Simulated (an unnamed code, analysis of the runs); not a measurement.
# From contact to tunnelling in a linear As chain, part 2 of 4

Aim: how does the conductance of a linear As chain fall as one bond is opened?

unnamed code; DFT PBEsol, plane waves, PAW; relaxation of a chain's period (the session's first sound run).

So far, conductance of the lead as this run defines it (G₀): step 3 (the perfect wire) 3.00.

**4. The open system, stretch of the bond -0.2 Å**

This step: DFT PBEsol, plane waves, PAW; transmission of a junction in a chain (unnamed code).

System of this step: linear As chain. The cell holds 14 atoms: 14 As. Its edges and angles: a = 7.500 Å, b = 7.500 Å, c = 31.982 Å, α = 90.0°, β = 90.0°, γ = 90.0°. Vacuum lies along a and b. The structure's axis is c.

The cell is now read as a scatterer between two semi-infinite leads, named by two sites one period apart. The scattering states in its self-consistent potential are matched to the leads' states at each energy. One point across is taken, as for a wire in vacuum.

Input file input.yaml:

```yaml
crystal:
  lattice:
    - [7.5, 0.0, 0.0]
    - [0.0, 7.5, 0.0]
    - [0.0, 0.0, 31.9820397736]
  atoms:
    - { symbol: As, position: [0.5, 0.5, 0.0] }
    - { symbol: As, position: [0.5, 0.5, 0.071875251] }
    - { symbol: As, position: [0.5, 0.5, 0.143750501] }
    - { symbol: As, position: [0.5, 0.5, 0.215625752] }
    - { symbol: As, position: [0.5, 0.5, 0.287501003] }
    - { symbol: As, position: [0.5, 0.5, 0.359376254] }
    - { symbol: As, position: [0.5, 0.5, 0.431251504] }
    - { symbol: As, position: [0.5, 0.5, 0.496873245] }
    - { symbol: As, position: [0.5, 0.5, 0.568748496] }
    - { symbol: As, position: [0.5, 0.5, 0.640623746] }
    - { symbol: As, position: [0.5, 0.5, 0.712498997] }
    - { symbol: As, position: [0.5, 0.5, 0.784374248] }
    - { symbol: As, position: [0.5, 0.5, 0.856249499] }
    - { symbol: As, position: [0.5, 0.5, 0.928124749] }
kpoints:
  mp_grid: { grid: [1, 1, 4] }
scf:
  occupations: { method: fermi_dirac, width: 0.05 }
hamiltonian:
  xc: pbesol
output:
  transmission:
    e_range: [-2, 2]
    de: 0.035
    kmesh: [1, 1]
    reduced_basis: true
    leads: [[13, 0]]
  dos: { projected: true, e_range: [-4, 3] }
  write_potential: true
  write_density: true
  volumetric_format: npy
```

On the command line:

```console
$ dft run input.yaml --threads 4 --pin off --max-ram 8192MiB --backend cpu --events-out ev --progress --plain --runs-dir out
```

Numbers of over 12 decimals in the logs are rounded to 6 here.

What it wrote:

```text
[...]
Crystal: 14 atoms, lattice volume = 1798.990 Å³
Basis set: ecut = 420 eV, 35243 PW (Γ)
Bands: 126, of which v1, the nominal top of the filled ones, is band 105 counted from 1 (104 counted from 0)
Symmetry: 16 space group operations
[...]
k-points: 3 of 4
[...]
SCF iter   1: F=—  HF=-67363.904807 eV  |F-HF|=—  |Δ(HF+E_count)|=         —  Δρ=1.51e-3  dr2=6.18e-2  ethr=1.77e-3  ⟨swp⟩=5.0  Hψ=1220  notcnv=0  defer=12
[...]
SCF iter   7: F=-67363.909724 eV  HF=-67363.909724 eV  |F-HF|=3.85e-8  |Δ(HF+E_count)|=   9.49e-7  Δρ=1.24e-6  dr2=2.78e-8  ethr=4.76e-11  ⟨swp⟩=10.0  Hψ=1106  notcnv=0
SCF 1 converged in 7 iterations: F = -67363.909724 eV  dr2 = 2.78e-8
[...]
transmission: 40 of 240 steps passed
transmission: 80 of 240 steps passed
[...]
transmission: 240 of 240 steps passed
WARN: The output density's exchange-correlation potential varies sharply where the density is thin. Do not read a vacuum level from v_tot or v_xc, or from such a field of the output density. On a cell that repeats whose density bears no net charge and no dipole along the vacuum's axis use v_es (v_loc + v_h of the components); under efield.dipole_correction with no amplitude use v_es + v_field, which holds any externa [...]
SCF converged after 7 iterations
Free energy (F): -67363.909724 eV
[...]
Internal energy: -67363.843162 eV  (E = F + TS)
E sigma→0 (E₀):  -67363.876443 eV
Entropy (-TS):   -0.066561 eV (-4.754 meV/atom)
Fermi energy:    -2.685402 eV
[...]
--- Band table (eV) ---
  k-point 0: bands = [... 101 lower, -3.6144, -3.4644, -2.7732, -2.7732, -2.7157, -2.7157, -1.6109, -1.6109, ... 17 higher]
  k-point 1: bands = [... 101 lower, -3.4978, -3.0092, -3.0092, -2.8756, -2.4665, -2.4665, -1.8746, -1.8746, ... 17 higher]
  k-point 2: bands = [... 101 lower, -3.3002, -3.2232, -3.2232, -2.2750, -2.2148, -2.2148, -2.1354, -2.1354, ... 17 higher]
--- Transmission ---
  basis      : 497 plane waves across, 40 finite elements along
  points     : 1, standing for a mesh of 1 x 1
[...]
crystal 0  : As1, at the sites [13, 0], period 2.2987 Å, over 32.18 Å; its Hamiltonian steps by up to 11.5 meV
[...]
filled         : 34.6 meV under the level at which it is neutral
    channels       : 3.000000e0 a spin
[...]
junction   : crystal 0 to crystal 0, -0.45 to 29.23 Å
    transmission   : 2.913647e0 a spin
    error estimate : 4.616385e-4 a spin from the reduction of the transverse basis, at the most 7.204902e-4 at -1.965000 eV
    conductance    : 4.0128e14 S/m² at 300 K (4.0128e14 on every other energy)
    error estimate : 0.0 % from the energy spacing and 0.0 % from band edges of the leads and from resonances (wavevectors taken as independent; lower de), 0.0 % from the reduction of the transverse basis, 0.0 % from the steps of its leads' Hamiltonians or their offsets (lay more layers), 0.0 % from the distance to neutral
    resistance     : 7.2113e-5 Ω µm² beyond half of each lead's own
```

Elapsed: 27 s, on 4 threads of Arm Neoverse V2, shared host; peak memory 3.3 GiB; 1.7 min of CPU time.

This step gave:

| Quantity | Value |
| --- | --- |
| energy at zero smearing | -67363.8764 eV |
| transmission at the energy nearest the Fermi level, one spin | 2.914 |
| step of the lead's Hamiltonian | 11.5 meV |
| conductance of the junction | 2.913 G₀ |

Transmission, one spin against energy, zero at the Fermi level:

| energy (eV) | transmission, one spin |
| --- | --- |
| -2.000 | 2.30 |
| -1.790 | 2.52 |
| -1.615 | 2.61 |
| -1.405 | 2.68 |
| -1.195 | 2.71 |
| -0.985 | 2.74 |
| -0.810 | 2.78 |
| -0.600 | 2.84 |
| -0.390 | 2.89 |
| -0.215 | 2.91 |
| -0.075 | 2.91 |
| -0.005 | 2.91 |
| 0.205 | 2.90 |
| 0.415 | 2.89 |
| 0.590 | 2.88 |
| 0.800 | 2.87 |
| 1.010 | 2.87 |
| 1.185 | 2.87 |
| 1.395 | 2.86 |
| 1.605 | 2.85 |
| 1.815 | 2.84 |

The open channels of the lead, one spin stays at 3 for energy from -2 to 1.99 eV.

Projected DOS an atom over height of the atomic layer and energy from the Fermi level. Layers: As As As As As As As As As As As As As As (hydrogen named only where alone); broadened by a Gaussian of 0.15 eV, since few k-points sample the long cell.

Ten even steps from '0' (0.09 states/eV) to '9' (2.61 states/eV), each cell a mean:
```
21122111122112
11112111121111
12112211221121
12112111121121
21211211211212
21212211221212
22121211212122
22121211212122
22221311312222
22231311313222
32322311322323
33423322332433
34325322352343
54466322366445
77885333358877
44433499433444
00001377310000
00000000000000
00000000000000
00000000000000
00000000000000
00000000000000
```
Columns: height of the atomic layer (Å) from 4.6e-9 to 29.7; rows upwards: energy from the Fermi level (eV) from -3.98 to 1.47.

By hand: the program gives 4.0128 × 10^14 S/m² over the cell's cross-section of 56.25 Å² = 5.625 × 10^-19 m², so one cell conducts 2.257 × 10^-4 S. Divided by G0 = 2e²/h = 7.748 × 10^-5 S this is 2.91 G0, a resistance of 4.43 kΩ.

The conductance is 2.91 G₀, with 3 channels a spin open in the lead. The lead's Hamiltonian steps by 11.5 meV, which the program lets pass, though it counts in the error estimate.

**5. Transmission, stretch of the bond 0.3 Å**

The bond is now opened by 0.3 Å, the other bonds kept.

The cell differs from the one that the last finished run ended in (c 31.982 → 32.482 Å).

input.yaml, the sections that differ from step 4:

```yaml
crystal:
  lattice:
    - [7.5, 0.0, 0.0]
    - [0.0, 7.5, 0.0]
    - [0.0, 0.0, 32.4820397736]
  atoms:
    - { symbol: As, position: [0.5, 0.5, 0.0] }
    - { symbol: As, position: [0.5, 0.5, 0.070768866] }
    - { symbol: As, position: [0.5, 0.5, 0.141537732] }
    - { symbol: As, position: [0.5, 0.5, 0.212306599] }
    - { symbol: As, position: [0.5, 0.5, 0.283075465] }
    - { symbol: As, position: [0.5, 0.5, 0.353844331] }
    - { symbol: As, position: [0.5, 0.5, 0.424613197] }
    - { symbol: As, position: [0.5, 0.5, 0.504617937] }
    - { symbol: As, position: [0.5, 0.5, 0.575386803] }
    - { symbol: As, position: [0.5, 0.5, 0.646155669] }
    - { symbol: As, position: [0.5, 0.5, 0.716924535] }
    - { symbol: As, position: [0.5, 0.5, 0.787693401] }
    - { symbol: As, position: [0.5, 0.5, 0.858462268] }
    - { symbol: As, position: [0.5, 0.5, 0.929231134] }
# kpoints, scf, hamiltonian, output: as in step 4
```

What it wrote:

```text
[...]
Crystal: 14 atoms, lattice volume = 1827.115 Å³
Basis set: ecut = 420 eV, 35733 PW (Γ)
Bands: 126, of which v1, the nominal top of the filled ones, is band 105 counted from 1 (104 counted from 0)
Symmetry: 16 space group operations
[...]
k-points: 3 of 4
[...]
SCF iter   1: F=—  HF=-67364.031176 eV  |F-HF|=—  |Δ(HF+E_count)|=         —  Δρ=1.66e-3  dr2=2.22e-1  ethr=1.77e-3  ⟨swp⟩=5.0  Hψ=1218  notcnv=0  defer=5
[...]
SCF iter   7: F=-67364.016843 eV  HF=-67364.016843 eV  |F-HF|=2.89e-8  |Δ(HF+E_count)|=   9.72e-7  Δρ=1.74e-6  dr2=8.28e-8  ethr=4.76e-11  ⟨swp⟩=10.3  Hψ=1189  notcnv=0
SCF 1 converged in 7 iterations: F = -67364.016843 eV  dr2 = 8.28e-8
[...]
transmission: 41 of 246 steps passed
transmission: 82 of 246 steps passed
[...]
transmission: 246 of 246 steps passed
[...]
SCF converged after 7 iterations
Free energy (F): -67364.016843 eV
[...]
Internal energy: -67363.950895 eV  (E = F + TS)
E sigma→0 (E₀):  -67363.983869 eV
Entropy (-TS):   -0.065948 eV (-4.711 meV/atom)
Fermi energy:    -2.726659 eV
[...]
--- Band table (eV) ---
  k-point 0: bands = [... 101 lower, -3.6499, -3.6410, -2.8331, -2.8331, -2.7379, -2.7379, -1.7303, -1.7303, ... 17 higher]
  k-point 1: bands = [... 101 lower, -3.5066, -3.1134, -3.0367, -3.0367, -2.5214, -2.5214, -1.9556, -1.9556, ... 17 higher]
  k-point 2: bands = [... 101 lower, -3.3438, -3.2168, -3.2168, -2.5722, -2.3400, -2.3057, -2.3057, -2.1790, ... 17 higher]
--- Transmission ---
  basis      : 497 plane waves across, 41 finite elements along
  points     : 1, standing for a mesh of 1 x 1
[...]
filled         : 7.1 meV over the level at which it is neutral
    channels       : 3.000000e0 a spin
[...]
junction   : crystal 0 to crystal 0, -0.45 to 29.73 Å
    transmission   : 2.763494e0 a spin
[...]
conductance    : 3.8049e14 S/m² at 300 K (3.8048e14 on every other energy)
[...]
resistance     : 2.0829e-4 Ω µm² beyond half of each lead's own
```

It took 27 s on 4 threads; peak memory 3.3 GiB; 1.7 min of CPU time.

This step gave:

- energy at zero smearing: -67363.9839 eV
- transmission at the energy nearest the Fermi level, one spin: 2.763
- step of the lead's Hamiltonian: 19.6 meV
- conductance of the junction: 2.762 G₀

The transmission, one spin by energy, zero at the Fermi level:

energy (eV), transmission, one spin and a bar from the least value:
```
   -2.000       1.76 
   -1.790       2.03 ########
   -1.615       2.18 ############
   -1.405       2.29 ################
   -1.195       2.33 #################
   -0.985       2.36 ##################
   -0.810       2.42 ####################
   -0.600       2.55 ########################
   -0.390       2.68 ############################
   -0.215       2.74 #############################
   -0.040       2.76 ##############################
   -0.005       2.76 ##############################
    0.205       2.74 #############################
    0.415       2.70 ############################
    0.590       2.68 ###########################
    0.800       2.66 ###########################
    1.010       2.67 ###########################
    1.185       2.67 ###########################
    1.395       2.66 ###########################
    1.605       2.65 ##########################
    1.815       2.62 ##########################
```

Projected DOS an atom over height of the atomic layer and energy from the Fermi level. Layers: As As As As As As As As As As As As As As (hydrogen named only where alone); broadened by a Gaussian of 0.15 eV, since few k-points sample the long cell.

Values in states/eV, 22 rows by 14 columns, each cell a mean:
```
0.75 0.74 0.40 0.39 0.69 0.71 0.71 0.69 0.39 0.40 0.74 0.75 0.37 0.37
0.54 0.57 0.40 0.40 0.58 0.56 0.56 0.58 0.40 0.40 0.57 0.54 0.42 0.42
0.42 0.73 0.80 0.46 0.63 0.86 0.86 0.63 0.46 0.80 0.73 0.42 0.78 0.78
0.41 0.62 0.68 0.42 0.57 0.74 0.74 0.57 0.42 0.68 0.62 0.41 0.66 0.66
0.68 0.37 0.63 0.57 0.39 0.75 0.75 0.39 0.57 0.63 0.37 0.68 0.48 0.48
0.80 0.42 0.77 0.60 0.52 0.86 0.86 0.52 0.60 0.77 0.42 0.80 0.56 0.56
0.57 0.72 0.51 0.80 0.44 0.89 0.89 0.44 0.80 0.51 0.72 0.57 0.65 0.65
0.56 0.83 0.49 0.90 0.44 0.97 0.97 0.44 0.90 0.49 0.83 0.56 0.71 0.71
0.63 0.85 0.55 0.92 0.47 1.01 1.01 0.47 0.92 0.55 0.85 0.63 0.76 0.76
0.69 0.78 0.62 0.88 0.46 1.03 1.03 0.46 0.88 0.62 0.78 0.69 0.74 0.74
1.07 0.44 1.11 0.62 0.72 1.06 1.06 0.72 0.62 1.11 0.44 1.07 0.69 0.69
0.84 0.82 1.21 0.54 1.02 1.18 1.18 1.02 0.54 1.21 0.82 0.84 0.95 0.95
0.91 1.31 1.05 0.64 1.49 1.31 1.31 1.49 0.64 1.05 1.31 0.91 1.09 1.09
1.52 1.29 0.93 1.38 2.01 1.28 1.28 2.01 1.38 0.93 1.29 1.52 1.22 1.22
1.89 1.80 2.08 2.33 2.08 1.06 1.06 2.08 2.33 2.08 1.80 1.89 1.98 1.98
1.37 1.40 1.44 1.26 0.90 0.44 0.44 0.90 1.26 1.44 1.40 1.37 1.34 1.34
0.27 0.26 0.25 0.24 0.20 0.17 0.17 0.20 0.24 0.25 0.26 0.27 0.29 0.29
0.15 0.13 0.14 0.15 0.15 0.17 0.17 0.15 0.15 0.14 0.13 0.15 0.16 0.16
0.13 0.12 0.11 0.12 0.14 0.17 0.17 0.14 0.12 0.11 0.12 0.13 0.14 0.14
0.08 0.07 0.07 0.08 0.08 0.09 0.09 0.08 0.08 0.07 0.07 0.08 0.08 0.08
0.11 0.12 0.13 0.13 0.12 0.11 0.11 0.12 0.13 0.13 0.12 0.11 0.10 0.10
0.15 0.16 0.17 0.17 0.16 0.16 0.16 0.16 0.17 0.17 0.16 0.15 0.14 0.14
```
Columns: height of the atomic layer (Å) from 2.30 to 32.5 (not evenly spaced); rows upwards: energy from the Fermi level (eV) from -3.98 to 1.47.

The conductance is 2.76 G₀, with 3 channels a spin open in the lead. The conductance is 0.95 times that of the last run that gave one. The lead's Hamiltonian steps by 19.6 meV, which the program lets pass, though it counts in the error estimate.

**6. Landauer integrals**

This step: Landauer integrals over the computed T(E), interpolated linearly between its energies (analysis of the runs above).

Conductance and thermopower are moments of T(E) over the thermal window; sliding the window along E stands for a gate that leaves T(E) rigid.

Numbers from this step:

- conductance at 300 K, interpolated from T(E): 2.762 G₀
- thermopower at 300 K: 0.08974 μV/K
- Lorenz number over L0: 0.9982

T(E) held rigid; rough near sharp steps of T(E). Table of conductance at 300 K by shift of the leads' level:

| shift of the leads' level (eV) | conductance at 300 K (G₀) |
| --- | --- |
| -1.65 | 2.15 |
| -1.55 | 2.22 |
| -1.40 | 2.29 |
| -1.30 | 2.31 |
| -1.20 | 2.33 |
| -1.10 | 2.34 |
| -0.95 | 2.37 |
| -0.85 | 2.41 |
| -0.75 | 2.46 |
| -0.65 | 2.52 |
| -0.50 | 2.62 |
| -0.40 | 2.67 |
| -0.30 | 2.72 |
| -0.15 | 2.75 |
| -0.05 | 2.76 |
| 0.05 | 2.76 |
| 0.15 | 2.75 |
| 0.30 | 2.72 |
| 0.40 | 2.70 |
| 0.50 | 2.69 |
| 0.65 | 2.67 |
| 0.75 | 2.67 |
| 0.85 | 2.67 |
| 0.95 | 2.67 |
| 1.10 | 2.67 |
| 1.20 | 2.67 |
| 1.30 | 2.67 |
| 1.40 | 2.66 |
| 1.55 | 2.65 |
| 1.65 | 2.64 |

T(E) held rigid; rough near sharp steps of T(E). Thermopower at 300 K against shift of the leads' level:

shift of the leads' level (eV), thermopower at 300 K (μV/K) and a bar from the least value:
```
    -1.65      -2.56 
    -1.55      -1.99 ######
    -1.40      -1.11 ##############
    -1.30      -0.64 ###################
    -1.20      -0.39 #####################
    -1.10      -0.42 #####################
    -0.95      -0.90 ################
    -0.85      -1.34 ############
    -0.75      -1.70 ########
    -0.65      -1.88 #######
    -0.50      -1.71 ########
    -0.40      -1.38 ############
    -0.30      -0.97 ################
    -0.15      -0.38 #####################
    -0.05      -0.05 #########################
     0.05       0.21 ###########################
     0.15       0.39 #############################
     0.30       0.50 ##############################
     0.40       0.47 ##############################
     0.50       0.38 #############################
     0.65       0.20 ###########################
     0.75       0.08 ##########################
     0.85      -0.01 #########################
     0.95      -0.05 #########################
     1.10      -0.04 #########################
     1.20       0.02 #########################
     1.30       0.09 ##########################
     1.40       0.16 ###########################
     1.55       0.27 ############################
     1.65       0.32 ############################
```

The two levels move by half the bias each and T(E) is held rigid. Table of current from the zero-bias T(E) by bias:

| bias (V) | current from the zero-bias T(E) (μA) |
| --- | --- |
| 0.000 | 0 |
| 0.100 | 21.4 |
| 0.200 | 42.8 |
| 0.300 | 64.1 |
| 0.400 | 85.4 |
| 0.500 | 107 |
| 0.600 | 128 |
| 0.700 | 149 |
| 0.800 | 170 |
| 0.900 | 190 |
| 1.000 | 211 |
| 1.100 | 232 |
| 1.200 | 252 |
| 1.300 | 272 |
| 1.400 | 292 |
| 1.500 | 312 |
| 1.600 | 332 |
| 1.700 | 351 |
| 1.800 | 371 |
| 1.900 | 391 |
| 2.000 | 410 |

By hand, Mott's formula: S = −(π²k²T/3e) d ln T/dE, and π²k²T/3e = 7.33 μV/K × eV at 300 K. The computed T is 2.76 at -0.075 eV and 2.76 at +0.065 eV, so d ln T/dE ≈ -0.0113 per eV and S ≈ 0.0829 μV/K, against 0.0897 from the integrals.

The thermopower is 0.0897 μV/K. The Lorenz ratio is 1.00, where the Wiedemann-Franz law gives 1. Moving the level by up to 0.1 eV either way gives -0.20 to 0.31 μV/K.

**7. The open system, stretch of the bond 0.7 Å**

This step: DFT PBEsol, plane waves, PAW; transmission of a junction in a chain (unnamed code).

The bond is now opened by 0.7 Å, the other bonds kept.

The cell differs from the one that the last finished run ended in (c 32.482 → 32.882 Å).

input.yaml, the sections that differ from step 5:

```yaml
crystal:
  lattice:
    - [7.5, 0.0, 0.0]
    - [0.0, 7.5, 0.0]
    - [0.0, 0.0, 32.8820397736]
  atoms:
    - { symbol: As, position: [0.5, 0.5, 0.0] }
    - { symbol: As, position: [0.5, 0.5, 0.069907984] }
    - { symbol: As, position: [0.5, 0.5, 0.139815969] }
    - { symbol: As, position: [0.5, 0.5, 0.209723953] }
    - { symbol: As, position: [0.5, 0.5, 0.279631938] }
    - { symbol: As, position: [0.5, 0.5, 0.349539922] }
    - { symbol: As, position: [0.5, 0.5, 0.419447907] }
    - { symbol: As, position: [0.5, 0.5, 0.510644109] }
    - { symbol: As, position: [0.5, 0.5, 0.580552093] }
    - { symbol: As, position: [0.5, 0.5, 0.650460078] }
    - { symbol: As, position: [0.5, 0.5, 0.720368062] }
    - { symbol: As, position: [0.5, 0.5, 0.790276047] }
    - { symbol: As, position: [0.5, 0.5, 0.860184031] }
    - { symbol: As, position: [0.5, 0.5, 0.930092016] }
# kpoints, scf, hamiltonian, output: as in step 5
```

What it wrote:

```text
[...]
Crystal: 14 atoms, lattice volume = 1849.615 Å³
Basis set: ecut = 420 eV, 36205 PW (Γ)
Bands: 126, of which v1, the nominal top of the filled ones, is band 105 counted from 1 (104 counted from 0)
Symmetry: 16 space group operations
[...]
k-points: 3 of 4
[...]
basis      : 497 plane waves across, 41 finite elements along
  points     : 1, standing for a mesh of 1 x 1
[...]
filled         : 2.7 meV under the level at which it is neutral
    channels       : 3.000000e0 a spin
[...]
junction   : crystal 0 to crystal 0, -0.45 to 30.13 Å
    transmission   : 1.860643e0 a spin
[...]
conductance    : 2.5571e14 S/m² at 300 K (2.5567e14 on every other energy)
[...]
resistance     : 1.4908e-3 Ω µm² beyond half of each lead's own
[key lines of the parts left out:]
SCF converged after 8 iterations
Free energy (F): -67363.710567 eV
Fermi energy:    -2.744374 eV
```

Elapsed: 33 s, on 4 threads; peak memory 3.4 GiB; 2.1 min of CPU time.

Transmission, one spin against energy, zero at the Fermi level:

| energy (eV) | transmission, one spin |
| --- | --- |
| -2.00 | 0.776 |
| -1.90 | 0.832 |
| -1.79 | 0.884 |
| -1.69 | 0.938 |
| -1.58 | 0.997 |
| -1.48 | 1.05 |
| -1.37 | 1.10 |
| -1.23 | 1.12 |
| -1.12 | 1.12 |
| -1.02 | 1.12 |
| -0.92 | 1.14 |
| -0.81 | 1.17 |
| -0.70 | 1.24 |
| -0.60 | 1.33 |
| -0.49 | 1.45 |
| -0.39 | 1.58 |
| -0.28 | 1.71 |
| -0.18 | 1.81 |
| -0.07 | 1.85 |
| -0.01 | 1.86 |
| 0.07 | 1.85 |
| 0.17 | 1.81 |
| 0.28 | 1.75 |
| 0.38 | 1.70 |
| 0.48 | 1.66 |
| 0.59 | 1.63 |
| 0.69 | 1.62 |
| 0.80 | 1.62 |
| 0.91 | 1.63 |
| 1.01 | 1.65 |
| 1.11 | 1.66 |
| 1.22 | 1.67 |
| 1.36 | 1.66 |
| 1.47 | 1.65 |
| 1.57 | 1.63 |
| 1.68 | 1.61 |
| 1.78 | 1.58 |
| 1.89 | 1.56 |
| 1.99 | 1.54 |

The conductance is 1.86 G₀, with 3 channels a spin open in the lead. The conductance is 0.67 times that of the last run that gave one. The lead's Hamiltonian steps by 51.6 meV, which the program calls too much for a lead.

[end of part 2 of 4]

[Logs are printed without paths, hosts, clocks, repeated set-up lines and the standing remarks that a program may print on its own settings, such as how far it seeks lower states.]

[Hosts, paths, dates, database ids (printed as entryN), source tags and the programs' standing remarks are cut or masked in the printed files.]
